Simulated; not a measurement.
# From PBE to G0W0: Si2MoAs4 (MoSi2N4-type monolayer), part 2 of 2

Wanted: the fundamental gap of Si2MoAs4 (MoSi2N4-type monolayer) with a many-body correction, and what it costs.

PBE, then G0W0 on it, plane waves, PAW. Known limits of the many-body steps: not at the basis limit; coarse mesh for a sheet; no spin-orbit coupling.

So far. Step 3 (The PBE band structure): The gap is direct, at (0.333, 0.333, 0.000).

## (4) G0W0 on the 6×6×1 mesh

Now the one-shot GW correction: screening in the RPA, then the self-energy of the levels asked for. This step takes PAW set soft_1 files.

This step: G0W0 on PBE, plane waves, PAW; PAW set soft_1.

input.yaml reads:

```yaml
crystal:
  lattice:
    - [3.620359107, 0.0, 0.0]
    - [-1.8101795535, 3.1353229575, 0.0]
    - [0.0, 0.0, 43.0]
  atoms:
    - { symbol: Mo, position: [0.0, 0.0, 0.5] }
    - { symbol: As, position: [0.3333333333, 0.6666666667, 0.5347391276] }
    - { symbol: As, position: [0.3333333333, 0.6666666667, 0.4652608724] }
    - { symbol: Si, position: [0.3333333333, 0.6666666667, 0.5894971082] }
    - { symbol: Si, position: [0.3333333333, 0.6666666667, 0.4105028918] }
    - { symbol: As, position: [0.6666666667, 0.3333333333, 0.615340177] }
    - { symbol: As, position: [0.6666666667, 0.3333333333, 0.384659823] }
  periodic: [true, true, false]
kpoints:
  mp_grid: { grid: [6, 6, 1] }
hamiltonian:
  xc: pbe
  pseudopotentials: { kind: paw, paw: { folder: soft_1 } }
scf:
  occupations: { method: fixed }
  convergence: { dr2_threshold: 1.0e-10 }
gw:
  n_empty_bands: 580
  ecut_chi: 65.0
  qp_bands: [v2, c2]
  qp_kpoints: band_edges
  screening: { model: contour_deformation }
```

On the command line:

```bash
$ dft run input.yaml --threads 4 --pin off --max-ram 17510MiB --backend cpu --events-out ev --progress --plain --runs-dir out
```

Numbers of over 12 decimals in the logs are rounded to 6 here.

Log:

```text
[...]
Crystal: 7 atoms, lattice volume = 488.093 Å³
Basis set: ecut = 420 eV, 9407 PW (Γ)
Bands: 50, of which v1, the nominal top of the filled ones, is band 41 counted from 1 (40 counted from 0)
Symmetry: 12 space group operations
[...]
k-points: 7 of 36 (time reversal used)
[...]
SCF iter   1: F=—  HF=-25654.138599 eV  |F-HF|=—  |Δ(HF+E_count)|=         —  Δρ=2.94e-2  dr2=5.62e0  ethr=3.10e-3  ⟨swp⟩=7.0  Hψ=1457  notcnv=0  defer=40
[...]
SCF iter  12: F=-25652.940958 eV  HF=-25652.940958 eV  |F-HF|=1.20e-10  |Δ(HF+E_count)|=   1.36e-9  Δρ=1.30e-7  dr2=7.43e-11  ethr=1.00e-12  ⟨swp⟩=20.1  Hψ=2478  notcnv=0
SCF 1 converged in 12 iterations: F = -25652.940958 eV  dr2 = 7.43e-11
[...]
G₀W₀ screening: q 1/7
[... further progress lines ...]
SCF converged after 12 iterations
Free energy (F): -25652.940958 eV
[...]
Internal energy: -25652.940958 eV  (E = F + TS)
E sigma→0 (E₀):  -25652.940958 eV
Fermi energy:    -4.836442 eV
[...]
--- Band table (eV; the first three rows and the last of 7) ---
  k-point 0: bands = [... 37 lower, -5.5585, -5.5172, -5.5172, -5.0329, -2.4872, -2.4834, -2.1937, -2.1937, ... 5 higher]
  k-point 1: bands = [... 37 lower, -6.1567, -6.0411, -5.7799, -5.2155, -2.9712, -2.9074, -2.1741, -2.0193, ... 5 higher]
  k-point 2: bands = [... 37 lower, -6.7217, -6.0986, -6.0353, -5.6595, -3.4612, -3.2896, -3.2274, -3.0024, ... 5 higher]
  k-point 6: bands = [... 37 lower, -6.6911, -6.6867, -6.5750, -4.8364, -4.2431, -3.8261, -2.8984, -2.4816, ... 5 higher]
  ° read free of the cell's end (the report's vacuum.weakly_bound_levels)
--- G₀W₀: contour deformation, 7 samples at zero and on the imaginary axis and 2 off it, 36 q-points, 580 empty bands' worth ---
  eigenvalues of the whole cell's RPA ε∞ on this k-mesh (on a slab, of 1 + 4πα/V) = 1.2720, 7.5271, 7.5271; static W/v taken at q = 0 is 0.288809
  bands read: the sum over 621 bands ends inside a degenerate multiplet in 1 slot, whose members it reads at an even weight; the widest, k=0: bands 621 to 622 (counted from 1) at 1/2 each
  gw.qp_kpoints: band_edges: 6 of 7 stored k-points solved, in 2 passes; an edge of the gap read off the rows below is read off those points alone
    valence top: of the k-points left out ik 4 came nearest to being solved in a further pass, in band 41 (counted from 1, as in the quasiparticle table): it holds the edge there only if its correction is more favourable than any solved in that band by at least 0.732 eV; those differ by 0.270 eV
    conduction bottom: of the k-points left out ik 4 came nearest to being solved in a further pass, in band 42 (counted from 1, as in the quasiparticle table): it holds the edge there only if its correction is more favourable than any solved in that band by at least 0.606 eV; those differ by 0.461 eV
  `?` marks the rows in doubt; gw_qp.tsv's column doubts and the gw_qp event give each row's grounds
    ik  band        ε_KS         Σx   Σc(E_QP)       V_xc       Z   E_QP_lin       E_QP  E_QP is
     0    40     -5.5172   -16.6074     1.2633   -15.1571  0.7074    -5.7078    -5.7041  root
     0    41     -5.0329   -17.3822     0.9121   -16.5315  0.6828    -4.9717    -4.9714  root
     0    42     -2.4872   -10.0284    -3.8249   -14.6213  0.7127    -1.9154    -1.7193  root ?
     0    43     -2.4834    -9.7524    -4.1032   -14.3477  0.7150    -1.9229    -1.9913  root ?
     1    40     -5.7799   -15.8120     1.4277   -14.1902  0.7111    -5.9776    -5.9739  root
     1    41     -5.2155   -17.9037     1.0064   -16.9878  0.6766    -5.1257    -5.1249  root
     1    42     -2.9712    -9.9964    -3.7618   -14.0647  0.6960    -2.6506    -2.6647  root
     1    43     -2.9074   -10.4595    -3.8449   -14.6843  0.7034    -2.5029    -2.5276  root
     2    40     -6.0353   -18.2869     1.5511   -16.7843  0.6684    -5.9872    -5.9868  root
     2    41     -5.6595   -17.4298     1.0642   -16.4388  0.6665    -5.5869    -5.5863  root
     2    42     -3.4612   -12.1063    -3.6950   -16.1727  0.6868    -3.0658    -3.0899  root
     2    43     -3.2896    -8.8067    -3.7473   -12.8654  0.7141    -2.9641    -2.9782  root
     3    40     -5.6771   -16.9961     1.0333   -15.9862  0.6724    -5.6538    -5.6537  root
     3    41     -5.4877   -17.4163     1.3217   -16.0761  0.6929    -5.5062    -5.5062  root
     3    42     -3.5272   -14.6688    -3.9150   -19.0648  0.6701    -2.9851    -3.0460  root ?
     3    43     -3.4771   -12.3230    -3.8818   -16.6428  0.6820    -2.9967    -3.0392  root ?
     5    40     -6.1932   -15.6105     1.6459   -13.7182  0.6966    -6.4471    -6.4396  root
     5    41     -5.3345   -18.3906     0.7260   -17.8466  0.6718    -5.1552    -5.1526  root
     5    42     -3.8853   -14.1642    -3.4419   -18.0587  0.6793    -3.3876    -3.4328  root ?
     5    43     -3.4055   -14.2583    -4.1111   -18.8554  0.6651    -2.8596    -2.9195  root ?
     6    40     -6.5750   -15.2506     1.7276   -13.2132  0.6859    -6.8986    -6.8848  root
     6    41     -4.8364   -18.6817     0.1618   -18.7711  0.6774    -4.5892    -4.5852  root
     6    42     -4.2431   -15.6855    -2.9763   -19.3420  0.6690    -3.6916    -3.5628  root ?
     6    43     -3.8261   -12.7345    -3.7322   -16.9189  0.6899    -3.3295    -3.3739  root ?
```

Elapsed: 18 min, on 4 threads of Arm Neoverse V1, shared host; peak memory 7.8 GiB; 69 min of CPU time.

Numbers from this step:

```yaml
bands_summed: 621
plane_waves_in_the_screening_matrix: 615
q_points_in_the_mesh: 36
g0w0_gap_on_the_mesh: 1.022 eV
k_of_the_valence_top: 0.3333, 0.3333, 0
k_of_the_conduction_bottom: 0.3333, 0.3333, 0
starting_gap_on_the_mesh: 0.5934 eV
z_at_the_valence_top: 0.6774
z_at_the_conduction_bottom: 0.6690
least_direct_g0w0_gap_on_the_computed_points: 1.022 eV
```

The gap on the mesh goes from 0.59 eV to 1.02 eV, a correction of +0.43 eV. The program marks an edge row as in doubt. Between the two edge states, bare exchange in place of the xc potential would open the gap by 3.57 eV, and correlation takes back 3.14 eV.

Limits: finite bands, cutoff and mesh; coarse mesh for a sheet; no spin-orbit coupling. v1 is the top filled band, c1 the lowest empty one. Levels before and after the correction, in eV, zero at the valence-band top of each column:

```csv
,conduction bottom,valence top
Kohn-Sham,0.59,0.00
G0W0,1.02,0.00
```

```csv
,level,occupation,energy (eV)
Kohn-Sham,(0.333 0.333 0) v2,2,-1.739
Kohn-Sham,(0.333 0.333 0) v1,2,0.000
Kohn-Sham,(0.333 0.333 0) c1,0,0.593
Kohn-Sham,(0.333 0.333 0) c2,0,1.010
G0W0,(0.333 0.333 0) v2,2,-2.300
G0W0,(0.333 0.333 0) v1,2,0.000
G0W0,(0.333 0.333 0) c1,0,1.022
G0W0,(0.333 0.333 0) c2,0,1.211
```

How the two edges are built up, in eV (the quasiparticle level is the starting level plus Σx plus Σc less Vxc):

```csv
run,edge,start,Σx,Σc,Vxc,Z,QP
G0W0,valence top,-4.84,-18.68,0.16,-18.77,0.68,-4.59
G0W0,conduction bottom,-4.24,-15.69,-2.98,-19.34,0.67,-3.56
```

## (5) What spin-orbit coupling does to the gap

Spin-orbit coupling can split or shift the edges; a non-collinear run measures by how much.

This step: DFT, PBE with spin-orbit coupling, plane waves, PAW; PAW set soft_1.

Changes to input.yaml since step 4:

```diff
@@ -15,14 +15,22 @@
 kpoints:
-  mp_grid: { grid: [6, 6, 1] }
+  mp_grid: { grid: [9, 9, 1] }
+  band_path:
+    path:
+      - [0, 0, 0]
+      - [0.5, 0, 0]
+      - [0.3333333333333, 0.3333333333333, 0]
+      - [0, 0, 0]
+    npoints: 10
 hamiltonian:
   xc: pbe
-  pseudopotentials: { kind: paw, paw: { folder: soft_1 } }
+  pseudopotentials: { kind: paw_fr, paw: { folder: soft_1 } }
 scf:
-  occupations: { method: fixed }
-  convergence: { dr2_threshold: 1.0e-10 }
-gw:
-  n_empty_bands: 580
-  ecut_chi: 65.0
-  qp_bands: [v2, c2]
-  qp_kpoints: band_edges
-  screening: { model: contour_deformation }
+  occupations: { method: fermi_dirac, width: 0.02 }
+  n_extra_bands: 12
+magnetization:
+  noncollinear: true
+  spin_orbit: true
+output:
+  eigenvalues: true
+  forces: true
+  stress: true
```

Log:

```text
[...]
non-collinear run that drives no moment, with spin-orbit: no starting moment large enough to seed its density (crystal.atoms[].spin), no starting occupations that ask for one, no magnetisation constraint and no magnetic field, so the semilocal B_xc is pinned to zero
Crystal: 7 atoms, lattice volume = 488.093 Å³
Basis set: ecut = 420 eV, 9407 PW (Γ), exchange–correlation on 50×50×576 points (8 copies of the dense FFT grid, shifted against one another)
Bands: 94, of which v1, the nominal top of the filled ones, is band 82 counted from 1 (81 counted from 0)
Symmetry: 12 space group operations + 12 with time reversal
[...]
k-points: 12 of 81 (time reversal used)
Projection manifold: j_resolved (fully-relativistic pseudo-atomic orbitals)
[...]
SCF iter   1: F=—  HF=-25655.848157 eV  |F-HF|=—  |Δ(HF+E_count)|=         —  Δρ=2.95e-2  dr2=5.66e0  dr2_m=0.00e0 (ungated)  ethr=3.10e-3  |M|=0.00e0 ∫|m|=0.00e0 μB  |m|>n=0.0e0 m-floor=0.0e0 τ_xc=0.0e0  β_m=0.30  ⟨swp⟩=11.3  Hψ=6933  notcnv=0
[...]
spin=Noncollinear: Resta preconditioning applied to the charge; magnetization (m_x, m_y, m_z) channels mix plain (no charge-response kernel on spin).
SCF iter   2: F=—  HF=-25654.936000 eV  |F-HF|=—  |Δ(HF+E_count)|=   9.12e-1  Δρ=1.48e-2  dr2=1.69e0  dr2_m=0.00e0 (ungated)  ethr=3.10e-3  |M|=0.00e0 ∫|m|=0.00e0 μB  |m|>n=0.0e0 m-floor=0.0e0 τ_xc=0.0e0  β_m=0.34  ⟨swp⟩=3.9  Hψ=2688  notcnv=0  defer=64
[...]
site 2: m = (+0.0000, +0.0000, +0.0000) μB, |m| = 0.0000 μB  (R = 0.97 Å)
  site 3: m = (+0.0000, +0.0000, +0.0000) μB, |m| = 0.0000 μB  (R = 0.97 Å)
  site 4: m = (+0.0000, +0.0000, +0.0000) μB, |m| = 0.0000 μB  (R = 0.97 Å)
  site 5: m = (+0.0000, +0.0000, +0.0000) μB, |m| = 0.0000 μB  (R = 0.98 Å)
  site 6: m = (+0.0000, +0.0000, +0.0000) μB, |m| = 0.0000 μB  (R = 0.98 Å)
Free energy (F): -25654.647246 eV
[...]
Internal energy: -25654.647245 eV  (E = F + TS)
E sigma→0 (E₀):  -25654.647246 eV
Entropy (-TS):   -0.000000 eV (-0.000 meV/atom)
Fermi energy:    -4.505481 eV
[...]
--- Forces (eV/Å), atoms counted from 1 ---
  atom   1  Mo     0.00000000    -0.00000000     0.00000000
  atom   2  As    -0.00000000    -0.00000000    -0.00303173
  atom   3  As    -0.00000000    -0.00000000     0.00303173
  atom   4  Si     0.00000000    -0.00000000    -0.01279856
  atom   5  Si    -0.00000000    -0.00000000     0.01279856
  atom   6  As     0.00000000     0.00000000     0.01549034
  atom   7  As     0.00000000     0.00000000    -0.01549034
  max |Σ_I F_I| component: 6.80e-17 eV/Å
--- 2D stress c σ (N/m, compression-positive) ---
       -0.136223       0.000000       0.000000
        0.000000      -0.136223       0.000000
        0.000000       0.000000       0.000000
  P = ½ c Tr σ = -0.1362 N/m
--- Band table (eV; the first three rows and the last of 12) ---
  k-point 0: bands = [... 78 lower, -5.4396, -5.4396, -5.0172, -5.0172, -2.4940, -2.4940, -2.4886, -2.4886, ... 8 higher]
  k-point 1: bands = [... 78 lower, -5.6995, -5.6995, -5.0727, -5.0727, -2.6821, -2.6821, -2.6592, -2.6592, ... 8 higher]
  k-point 2: bands = [... 78 lower, -5.9096, -5.9096, -5.4008, -5.4008, -3.1843, -3.1843, -3.0330, -3.0330, ... 8 higher]
  k-point 11: bands = [... 78 lower, -6.5842, -6.5782, -4.9324, -4.7511, -4.2525, -4.2363, -3.8891, -3.7748, ... 8 higher]
[key lines of the parts left out:]
SCF converged after 10 iterations
Magnetization: |M| = 0.0000 μB,  M = (+0.0000, +0.0000, +0.0000) μB
```

Elapsed: 3.1 min, on 4 threads; peak memory 3.7 GiB.

Numbers from this step:

```
filled bands                    : 82
gap                             : 0.4985 eV
valence top at                  : K
conduction bottom at            : K
least direct gap                : 0.4985 eV
cell height                     : 43 Å
thickness between outer atoms   : 9.919 Å
ionisation potential (top face) : 4.751 eV
electron affinity (top face)    : 4.252 eV
```

The gap stands −0.09 eV against PBE.

With spin-orbit coupling the PBE gap goes from 0.593 eV to 0.499 eV, a change of −0.095 eV, read at the same corners and edge points and on the mesh. Added to the G0W0 gap, 1.022 eV, it gives 0.928 eV.

## (6) Outcome

```json
{"PBE gap": "0.59 eV, direct", "G0W0 gap on the mesh": "1.02 eV, from k = (0.333, 0.333, 0.000) to k = (0.333, 0.333, 0.000)", "with the spin-orbit change": "0.93 eV", "GW settings": "6×6×1 mesh, 580 empty bands, screening to 65 eV, PAW set soft_1 files", "known limits": "not at the basis limit; coarse mesh for a sheet"}
```

The correction moves the gap on the mesh from 0.59 eV to 1.02 eV (+0.43 eV): the valence edge shifts by +0.25 eV and the conduction edge by +0.68 eV on the run's own scale; in a sheet such absolute shifts are far from their band limit. Z is 0.68 and 0.67 at the edges. The GW step took 18 min, about 62 times the 17 s of the PBE step. Bands and cutoff are finite, so the gap is not at the basis limit. The miss can reach some tenths of an eV and take either sign; the mesh is an error of its own. The mesh in the plane is coarse for a sheet; gap and any exciton binding can still move on denser ones. The program marks a band-edge row as in doubt, so the gap is less sure than its digits.

[Paths, hosts, dates, memory and timing lines, banners, echoed tables and standing remarks are left out of the program output.]

[Logs are printed without paths, hosts, clocks, repeated set-up lines and the standing remarks that a program may print on its own settings, such as how far it seeks lower states.]

[Runs of the session that timed out or met a known fault of the program may be left out.]

[Cells called generated may have been cut or substituted from an entry of the Crystallography Open Database or the Materials Project.]

[Hosts, paths, dates, database ids (printed as entryN), source tags and the programs' standing remarks are cut or masked in the printed files.]
